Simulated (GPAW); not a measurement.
# Ti K ELNES/XANES of rock-salt (TiN)₁₋ₓ(TiC)ₓ at x = 0.5 from DFT, part 2 of 3

What does the Ti K edge look like in rock-salt (TiN)₁₋ₓ(TiC)ₓ at x = 0.5?

GPAW 26.7.0; X-ray absorption from dipole matrix elements to empty bands, plane-wave PAW PBE.

So far. Step 3 (The field without a hole): The mesh shows no gap, so the system is treated as a metal and the core electron is put at the Fermi level (neutral cell).

## (5) Spectrum with XCH, Ti atom 1

The holes are 6.1 Å apart. In GPAW the data set carries the hole's charge, so charge=0 means a charged cell and charge=-1 a neutral one. The excited electron is kept in the cell, where it fills the lowest empty states and screens the hole. After the field has converged, empty bands are computed with the density fixed and the dipole matrix elements are summed.

The absorber has 1 C at 2.14 Å, 1 N at 2.14 Å, 2 C at 2.14 Å and 2 N at 2.14 Å (octahedral).

xas.py

```python
import numpy as np
from ase import Atoms
from ase.parallel import parprint, paropen
from gpaw import GPAW, PW, FermiDirac, Mixer, MixerDif, setup_paths
from gpaw.test import gen
setup_paths.insert(0, '.')
gen('Ti', name='fch1s', xcname='PBE', corehole=(1, 0, 1), write_xml=True)
from gpaw.mpi import world
world.barrier()

atoms = Atoms('TiCTiCTiNTiNTiCTiNTiNTiC',
    cell=[[0, 4.284, 4.284],
     [4.284, 0, 4.284],
     [4.284, 4.284, 0]],
    scaled_positions=[[0.999363, 0.0011266, 0.9994963],
     [0.7499361, 0.2504033, 0.2501639],
     [0.9998346, 0.9998736, 0.5002443],
     [0.7498833, 0.2502912, 0.7503052],
     [0.0008065, 0.4996719, 0.0009608],
     [0.7499518, 0.750315, 0.2503886],
     [0.9999544, 0.4967756, 0.5003275],
     [0.7499345, 0.7502935, 0.7503446],
     [0.5000175, 0.0036957, 0.0005285],
     [0.2498217, 0.2503172, 0.2502994],
     [0.4992357, 0.0009732, 0.4995733],
     [0.2498769, 0.2503183, 0.7504688],
     [0.4998496, 0.5010262, 0.0001163],
     [0.2498907, 0.7502937, 0.2502722],
     [0.5005587, 0.4995172, 0.5011748],
     [0.2500369, 0.7504733, 0.7502547]],
    pbc=True)
atoms.calc = calc = GPAW(legacy_gpaw=True, mode=PW(500, force_complex_dtype=True), xc='PBE', setups={0: 'fch1s'},
    kpts={'size': (5, 5, 5), 'gamma': True}, occupations=FermiDirac(0.1),
    charge=-1, mixer=Mixer(0.1, 5, 50), maxiter=150,
    convergence={'density': 0.0001, 'eigenstates': 1e-6}, txt='scf.txt')
energy = atoms.get_potential_energy() + calc.get_reference_energy()
ef = calc.get_fermi_level()
out = dict(energy=energy, fermi=ef, forces=atoms.get_forces().tolist())
parprint(f'all-electron energy {energy:.4f} eV, Fermi level {ef:.4f} eV')
ev = np.array([[calc.get_eigenvalues(k, s) for k in range(len(calc.get_ibz_k_points()))] for s in range(calc.get_number_of_spins())])
out['homo'], out['lumo'], out['counts'] = ev[ev < ef].max(), ev[ev > ef].min(), sorted(set((ev < ef).sum((0, 2)).tolist()))
out['filled'] = (ev[:, 0] < ef).sum(1).tolist()

from ase.units import Ha
from gpaw.xas import dipole_matrix_elements
nb = int(calc.get_number_of_electrons() / 2) + 122
top, nb = nb, nb + 8 + nb // 12
nscf = calc.fixed_density(kpts={'size': (6, 6, 6), 'gamma': True}, nbands=nb,
    convergence={'bands': top, 'eigenstates': 5e-3}, maxiter=60, txt='nscf.txt')
cell = atoms.cell.array
ops = [cell.T @ U.T @ np.linalg.inv(cell.T) for U in nscf.wfs.kd.symmetry.op_scc]
E = np.arange(-6, 30, 0.1)
fwhm = np.interp(E, [4, 25], [0.94, 3.5])
Y, X, zero, highest = 0, 0, 1e9, 1e9
for spin in range(nscf.get_number_of_spins()):
    wfs = nscf.wfs
    mine = wfs.bd.get_slice()  # this rank's bands
    A = dipole_matrix_elements(wfs.setups[0])
    eps = np.zeros((wfs.kd.nibzkpts, nb))
    d = np.zeros((3, A.shape[1], wfs.kd.nibzkpts, nb), complex)
    for kpt in wfs.kpt_u:
        if kpt.s == spin and 0 in kpt.P_ani:
            eps[kpt.k, mine] = kpt.eps_n * Ha
            d[:, :, kpt.k, mine] = (kpt.weight * wfs.nspins / 2) ** 0.5 * np.inner(A, kpt.P_ani[0])
    world.sum(eps)
    world.sum(d)
    T = np.einsum('amkn,bmkn->abkn', d, d.conj()).real
    T = sum(np.einsum('ai,ijkn,bj->abkn', R, T, R) for R in ops) / len(ops)
    empty = eps > ef
    zero, highest = min(zero, eps[empty].min()), min(highest, eps[:, top - 1].min())
    lines = [(eps, T, empty)] if spin == 0 else lines + [(eps, T, empty)]
for eps, T, empty in lines:
    f = np.einsum('aakn->akn', T).reshape(3, -1)
    x = eps.ravel() - zero
    w = np.interp(x, E, fwhm) / 2.35482
    g = np.exp(-0.5 * ((E[:, None] - x) / w) ** 2) / (w * (2 * np.pi) ** 0.5)
    Y = Y + (f * empty.ravel()) @ g.T
    X = X + (f * ~empty.ravel()) @ g.T
out.update(E=E.round(2).tolist(), xas=Y.tolist(), xes=X.tolist(), zero=zero, valid=highest - zero, nk=len(eps), nb=nb)
for i in range(0, len(E), 10):
    parprint(f'{E[i]:7.2f}', *(f'{v:10.3e}' for v in Y[:, i]))
import json
with paropen('out.json', 'w') as f:
    json.dump(out, f)
```

Run with:

```
> OMP_NUM_THREADS=1 mpirun -n 4 gpaw python xas.py
```

Numbers of over 12 decimals in the logs are rounded to 6 here.

What it wrote:

```text
Input parameters:
  charge: -1
  convergence: {density: 0.0001,
                eigenstates: 1e-06}
  kpts: {gamma: True,
         size: (5, 5, 5)}
  maxiter: 150
  mixer: {backend: pulay,
          beta: 0.1,
          method: separate,
          nmaxold: 5,
          weight: 50}
  mode: {ecut: 500.0,
         force_complex_dtype: True,
         name: pw}
  occupations: {fixmagmom: False,
                name: fermi-dirac,
                width: 0.1}
  setups: {0: fch1s}
  xc: PBE

Initialize ...

[... PAW data sets ...]

Reference energy: -190833.924887  # eV

Spin-paired calculation

[... convergence settings ...]
Symmetries present (total): 1
  [... symmetry matrices ...]

125 k-points: 5 x 5 x 5 Monkhorst-Pack grid
63 k-points in the irreducible part of the Brillouin zone
       k-points in crystal coordinates                weights
   0:     0.00000000    0.00000000    0.00000000          1/125
   1:     0.00000000    0.00000000    0.20000000          2/125
   2:     0.00000000    0.00000000    0.40000000          2/125
   3:     0.00000000    0.20000000   -0.40000000          2/125
   4:     0.00000000    0.20000000   -0.20000000          2/125
   5:     0.00000000    0.20000000    0.00000000          2/125
   6:     0.00000000    0.20000000    0.20000000          2/125
   7:     0.00000000    0.20000000    0.40000000          2/125
   8:     0.00000000    0.40000000   -0.40000000          2/125
   9:     0.00000000    0.40000000   -0.20000000          2/125
          ...
  62:     0.40000000    0.40000000    0.40000000          2/125

Wave functions: Plane wave expansion
  Cutoff energy: 500.000 eV
  Number of coefficients (min, max): 3963, 4015
  Pulay-stress correction: 0.000000 eV/Ang^3 (de/decut=0.000000)
  Using FFTW library
  Wavefunction extrapolation:
    Improved wavefunction reuse through dual PAW basis

Occupation numbers: Fermi-Dirac:
  width: 0.1000  # eV

Eigensolver
   Davidson(niter=2)

Densities:
  Coarse grid: 32*32*32 grid
  Fine grid: 64*64*64 grid
  Total Charge: 0.000000

Density mixing:
  Method: separate
  Backend: pulay
  Linear mixing parameter: 0.1
  old densities: 5
  Width of damping distribution: 1.1
  Damping of long wavelength oscillations: 50

[... Hamiltonian set-up ...]
Number of atoms: 16
Number of atomic orbitals: 136
Number of bands in calculation: 84
Number of valence electrons: 133
Bands to converge: occupied

... initialized

Initializing position-dependent things.

Density initialized from atomic densities
Creating initial wave functions:
  84 bands from LCAO basis set

                           Ti

                      Ti   N
                     N Ti
                      C

               C     Ti   C
              Ti   N

               Ti    N
         Ti   C
             Ti

Atomic positions and initial magnetic moments

Positions:
   0 Ti     4.286669    8.563113    4.286097    ( 0.0000,  0.0000,  0.0000)
   1 C      2.144430    4.284428    4.285454    ( 0.0000,  0.0000,  0.0000)
   2 Ti     6.426505    6.426338    8.566750    ( 0.0000,  0.0000,  0.0000)
   3 C      4.286555    6.426808    4.284748    ( 0.0000,  0.0000,  0.0000)
   4 Ti     2.144710    0.007571    2.144049    ( 0.0000,  0.0000,  0.0000)
   5 N      4.287014    4.285458    6.427143    ( 0.0000,  0.0000,  0.0000)
   6 Ti     4.271590    6.427208    6.411991    ( 0.0000,  0.0000,  0.0000)
[...]
13 N      4.286424    2.142698    4.284790    ( 0.0000,  0.0000,  0.0000)
  14 Ti     4.286965    4.291426    4.284325    ( 0.0000,  0.0000,  0.0000)
  15 C      6.429119    4.285249    4.286186    ( 0.0000,  0.0000,  0.0000)

Unit cell:
           periodic     x           y           z      points  spacing
  1. axis:    yes    0.000000    4.284000    4.284000    32     0.1546
  2. axis:    yes    4.284000    0.000000    4.284000    32     0.1546
  3. axis:    yes    4.284000    4.284000    0.000000    32     0.1546

  Lengths:   6.058491   6.058491   6.058491
  Angles:   60.000000  60.000000  60.000000

Effective grid spacing dv^(1/3) = 0.1687

iter:   1  -185.892728
iter:   2  -161.767745   -0.13  -0.89
iter:   3  -156.256906   -0.31  -1.06
iter:   4  -153.750237   +0.16  -1.18
iter:   5  -154.649122   -0.33  -1.49
iter:   6  -156.006061   -0.65  -1.61
iter:   7  -155.245122   -0.77  -1.57
iter:   8  -155.795250   -1.05  -1.69
iter:   9  -154.420038   -1.58  -1.62
iter:  10  -154.124689   -1.90  -1.85
iter:  11  -153.900739   -1.63  -2.00
iter:  12  -153.906373   -2.08  -2.45
iter:  13  -153.907768c  -2.68  -2.57
iter:  14  -153.905244c  -3.43  -2.59
iter:  15  -153.907082c  -3.46  -2.69
iter:  16  -153.907782c  -3.16  -2.91
iter:  17  -153.905918c  -4.13  -3.07
iter:  18  -153.905978c  -3.99  -3.43
iter:  19  -153.905860c  -5.04  -3.55
iter:  20  -153.905874c  -5.42  -3.76
iter:  21  -153.905850c  -5.67  -3.99
iter:  22  -153.905859c  -6.15c -4.20c

Converged after 22 iterations.

Dipole moment: (-0.709968, -0.120025, -0.584456) |e|*Ang

Energy contributions relative to reference atoms: (reference = -190833.924887)

Kinetic:       +135.375839
Potential:     -143.743758
External:        +0.000000
XC:            -145.046859
Entropy (-ST):   -0.214629
Local:           -0.383768
SIC:             +0.000000
--------------------------
Free energy:   -154.013174
Extrapolated:  -153.905859

Showing only first 2 kpts
 Kpt  Band  Eigenvalues  Occupancy
  0    64     11.04262    1.90946
  0    65     11.05387    1.89922
  0    66     11.07070    1.88184
  0    67     11.24082    1.48796

  1    64     10.27474    1.99996
  1    65     10.37259    1.99988
  1    66     10.55050    1.99931
[...]
Fermi level: 11.34749

No gap
No difference between direct/indirect transitions

Forces in eV/Ang:
  0 Ti    0.00449   -0.48370   -0.00350
  1 C    -0.33463   -0.00753   -0.00326
  2 Ti   -0.05923    0.02540   -0.02338
  3 C     0.00195    0.30020    0.00496
  4 Ti    0.00477   -0.02566   -0.01534
  5 N    -0.00332   -0.00214    0.06307
  6 Ti    0.01731    0.03817   -0.00391
[...]
13 N     0.00509   -0.07615    0.00335
 14 Ti   -0.00803    0.15120    0.00379
 15 C     0.33309   -0.02221   -0.01291
Scalar-relativistic atomic PBE calculation for Ti (Titanium, Z=22)
Core hole in 1s state (1s occupation: 1.0)
600 radial gridpoints.
|------------------------------------------------|
|------------------------------------------------|
[... the atom generator's iteration count ...]

Energy contributions:
-------------------------
Kinetic:     +674.447474
XC:           -35.419629
Potential:  -1308.910167
-------------------------
Total:       -669.882321

state      eigenvalue         ekin         rmax
-----------------------------------------------
1s^1.0 :  -188.328446   241.595575        0.045
2s^2.0 :   -22.066272    44.136720        0.261
2p^6.0 :   -19.008306    43.727640        0.209
3s^2.0 :    -2.998602     9.442615        0.829
3p^6.0 :    -2.109826     8.339293        0.841
3d^2.0 :    -0.656112     5.317940        0.856
4s^2.0 :    -0.453889     1.327875        2.530
4p^0.0 :    -0.294989     0.947178        2.971
-----------------------------------------------
(units: Bohr and Hartree)

Generating PAW setup
Kinetic energy of the core from tauc = 595.323382
Cutoffs:
rc(s)=2.400
rc(p)=2.000
rc(d)=2.000
rc(vbar)=1.800
rc(comp)=2.300
rc(nct)=2.400

Kinetic energy of the core states: 592.234858
Charge: 1.0
Core electrons: 9.0
Valence electrons: 12.0
Pseudo-core charge: 0.000000
Shape function alpha=1.890
Pseudo-electron charge 5.313599
state    eigenvalue         norm
--------------------------------
3s(2) :    -2.998602     0.216592
4s(2) :    -0.453889     1.019903
3p(6) :    -2.109826     0.333325
4p(0) :    -0.294989     0.968752
3d(2) :    -0.656112     0.420330
*d    :     0.343888
--------------------------------

Diagonalizing with gridspacing h=0.050

state   all-electron     PAW
-------------------------------
3s:      -2.998602    -2.998884
3p:      -2.109826    -2.110472
3d:      -0.656112    -0.656704
*f:                   -0.028297
-------------------------------
all-electron energy -190987.8307 eV, Fermi level 11.3475 eV
[...]
27.00  4.524e-07  4.613e-07  4.567e-07
  28.00  5.588e-07  5.491e-07  5.306e-07
  29.00  6.181e-07  5.901e-07  5.624e-07
```

Elapsed: 12 min, on 4 MPI ranks of Arm Neoverse V1, shared host; peak memory 1.1 GiB.

The Ti K spectrum, Ti atom 1, excited-electron core hole (neutral cell) (energy from the lowest empty level; intensity scaled to a mean of 1 over the first 20 eV):

```tsv
E (eV)	isotropic	ε ∥ x	ε ∥ y	ε ∥ z
-2.0	0.00	0.00	0.00	0.00
-1.5	0.00	0.00	0.00	0.00
-1.0	0.00	0.00	0.00	0.00
-0.5	0.01	0.01	0.01	0.00
0.0	0.04	0.07	0.03	0.02
0.5	0.07	0.12	0.05	0.03
1.0	0.08	0.13	0.06	0.05
1.5	0.10	0.15	0.09	0.08
2.0	0.15	0.19	0.14	0.12
2.5	0.24	0.33	0.23	0.16
3.0	0.29	0.49	0.25	0.14
3.5	0.26	0.41	0.24	0.14
4.0	0.35	0.38	0.37	0.31
4.5	0.52	0.48	0.55	0.53
5.0	0.51	0.49	0.55	0.49
5.5	0.39	0.43	0.44	0.31
6.0	0.27	0.29	0.32	0.19
6.5	0.16	0.13	0.20	0.16
7.0	0.14	0.05	0.15	0.21
7.5	0.20	0.08	0.21	0.31
8.0	0.34	0.19	0.35	0.49
8.5	0.53	0.35	0.54	0.71
9.0	0.72	0.52	0.72	0.92
9.5	0.84	0.67	0.82	1.04
10.0	0.89	0.79	0.86	1.01
10.5	0.89	0.87	0.87	0.93
11.0	0.91	0.89	0.91	0.91
11.5	0.97	0.90	0.99	1.03
12.0	1.12	0.95	1.13	1.30
12.5	1.35	1.11	1.33	1.61
13.0	1.56	1.35	1.53	1.81
13.5	1.68	1.57	1.66	1.82
14.0	1.70	1.69	1.69	1.73
14.5	1.70	1.72	1.71	1.68
15.0	1.75	1.73	1.76	1.76
15.5	1.87	1.78	1.87	1.97
16.0	2.06	1.88	2.05	2.25
16.5	2.27	2.03	2.25	2.53
17.0	2.41	2.16	2.39	2.68
17.5	2.42	2.22	2.41	2.63
18.0	2.26	2.16	2.26	2.37
18.5	2.00	1.99	2.01	2.00
19.0	1.72	1.79	1.74	1.65
19.5	1.49	1.60	1.51	1.37
20.0	1.33	1.45	1.34	1.21
20.5	1.22	1.33	1.22	1.12
21.0	1.14	1.22	1.14	1.07
21.5	1.07	1.12	1.06	1.03
22.0	1.00	1.01	0.99	0.99
22.5	0.93	0.93	0.92	0.94
23.0	0.87	0.86	0.87	0.90
23.5	0.83	0.81	0.83	0.86
24.0	0.80	0.78	0.80	0.83
24.5	0.79	0.76	0.79	0.82
25.0	0.80	0.77	0.80	0.83
25.5	0.83	0.80	0.84	0.86
26.0	0.89	0.86	0.90	0.91
26.5	0.98	0.95	0.99	0.99
27.0	1.08	1.07	1.09	1.08
27.5	1.20	1.21	1.21	1.18
28.0	1.30	1.33	1.30	1.26
28.5	1.37	1.42	1.37	1.31
29.0	1.40	1.47	1.40	1.33
29.5	1.40	1.48	1.40	1.33
```

Main maxima below 29 eV (height): 4.7 eV (0.54) and 17.3 eV (2.44). A K edge sees empty p states. The first eV above the zero hold little dipole weight, as the lowest empty bands are of d character; the main edge, of 4p character, rises through 0.6 near 9 eV above the zero.

The total-energy difference is 4983.85 eV. One term is added: -22.82 eV, since the hole is spin-paired here and a spin-polarised one costs that much less in the free atom (computed apart). The photon energy is then 4961.03 eV. The tabulated edge of the element is 4966 eV. The functional leaves an error of a few eV in such absolute values.

## (6) Reference energy of the cell

The absorbing element, whose data set is made anew, changes for the next run, so it gets a reference energy of its own.

scf.py

```python
import numpy as np
from ase import Atoms
from ase.parallel import parprint, paropen
from gpaw import GPAW, PW, FermiDirac, Mixer, MixerDif, setup_paths
from gpaw.test import gen
setup_paths.insert(0, '.')
gen('N', name='nch1s', xcname='PBE', corehole=(1, 0, 0), write_xml=True)
from gpaw.mpi import world
world.barrier()

atoms = Atoms('TiCTiCTiNTiNTiCTiNTiNTiC',
    cell=[[0, 4.284, 4.284],
     [4.284, 0, 4.284],
     [4.284, 4.284, 0]],
    scaled_positions=[[0.999363, 0.0011266, 0.9994963],
     [0.7499361, 0.2504033, 0.2501639],
     [0.9998346, 0.9998736, 0.5002443],
     [0.7498833, 0.2502912, 0.7503052],
     [0.0008065, 0.4996719, 0.0009608],
     [0.7499518, 0.750315, 0.2503886],
     [0.9999544, 0.4967756, 0.5003275],
     [0.7499345, 0.7502935, 0.7503446],
     [0.5000175, 0.0036957, 0.0005285],
     [0.2498217, 0.2503172, 0.2502994],
     [0.4992357, 0.0009732, 0.4995733],
     [0.2498769, 0.2503183, 0.7504688],
     [0.4998496, 0.5010262, 0.0001163],
     [0.2498907, 0.7502937, 0.2502722],
     [0.5005587, 0.4995172, 0.5011748],
     [0.2500369, 0.7504733, 0.7502547]],
    pbc=True)
atoms.calc = calc = GPAW(legacy_gpaw=True, mode=PW(500, force_complex_dtype=True), xc='PBE', setups={13: 'nch1s'},
    kpts={'size': (5, 5, 5), 'gamma': True}, occupations=FermiDirac(0.1),
    charge=0, mixer=Mixer(0.1, 5, 50), maxiter=150,
    convergence={'density': 0.0001, 'eigenstates': 1e-6}, txt='scf.txt')
energy = atoms.get_potential_energy() + calc.get_reference_energy()
ef = calc.get_fermi_level()
out = dict(energy=energy, fermi=ef, forces=atoms.get_forces().tolist())
parprint(f'all-electron energy {energy:.4f} eV, Fermi level {ef:.4f} eV')
ev = np.array([[calc.get_eigenvalues(k, s) for k in range(len(calc.get_ibz_k_points()))] for s in range(calc.get_number_of_spins())])
out['homo'], out['lumo'], out['counts'] = ev[ev < ef].max(), ev[ev > ef].min(), sorted(set((ev < ef).sum((0, 2)).tolist()))
out['filled'] = (ev[:, 0] < ef).sum(1).tolist()
import json
with paropen('out.json', 'w') as f:
    json.dump(out, f)
```

Run with:

```
> OMP_NUM_THREADS=1 mpirun -n 4 gpaw python scf.py
```

What it wrote:

```text
Input parameters:
  convergence: {density: 0.0001,
                eigenstates: 1e-06}
  kpts: {gamma: True,
         size: (5, 5, 5)}
  maxiter: 150
  mixer: {backend: pulay,
          beta: 0.1,
          method: separate,
          nmaxold: 5,
          weight: 50}
  mode: {ecut: 500.0,
         force_complex_dtype: True,
         name: pw}
  occupations: {fixmagmom: False,
                name: fermi-dirac,
[...]
2s(2) :    -0.682897     1.073459
*s    :     0.317103
2p(3) :    -0.260504     0.953429
*p    :     0.739496
*d    :     0.000000
--------------------------------

Diagonalizing with gridspacing h=0.050

state   all-electron     PAW
-------------------------------
2s:      -0.682897    -0.683965
2p:      -0.260504    -0.262602
*d:                    0.047814
*f:                    0.075943
-------------------------------
all-electron energy -195971.6796 eV, Fermi level 11.4331 eV
[key lines of the parts left out:]
Converged after 22 iterations.
Dipole moment: (-0.713173, -0.119461, -0.587135) |e|*Ang
Free energy:   -142.255917
Fermi level: 11.43307
```

It took 4.1 min on 4 MPI ranks; peak memory 0.45 GiB.

Reference energy: -195971.680 eV with the cores included.

(Part 2 of 3 ends here.)

[Banner, clock and machine lines of the logs are left out without a mark of their own.]

[Logs are printed without paths, hosts, clocks, repeated set-up lines and the standing remarks that a program may print on its own settings, such as how far it seeks lower states.]

[Hosts, paths, dates, database ids (printed as entryN), source tags and the programs' standing remarks are cut or masked in the printed files.]

[Lists of maxima count a maximum above −3 eV only where it reaches 4 % of the highest in the window and stands out from its surroundings by 2 % of it (1.5 % where it reaches 55 %); shoulders and weaker maxima are passed over, and of the rest the first, up to two pre-edge ones and the few strongest are named.]
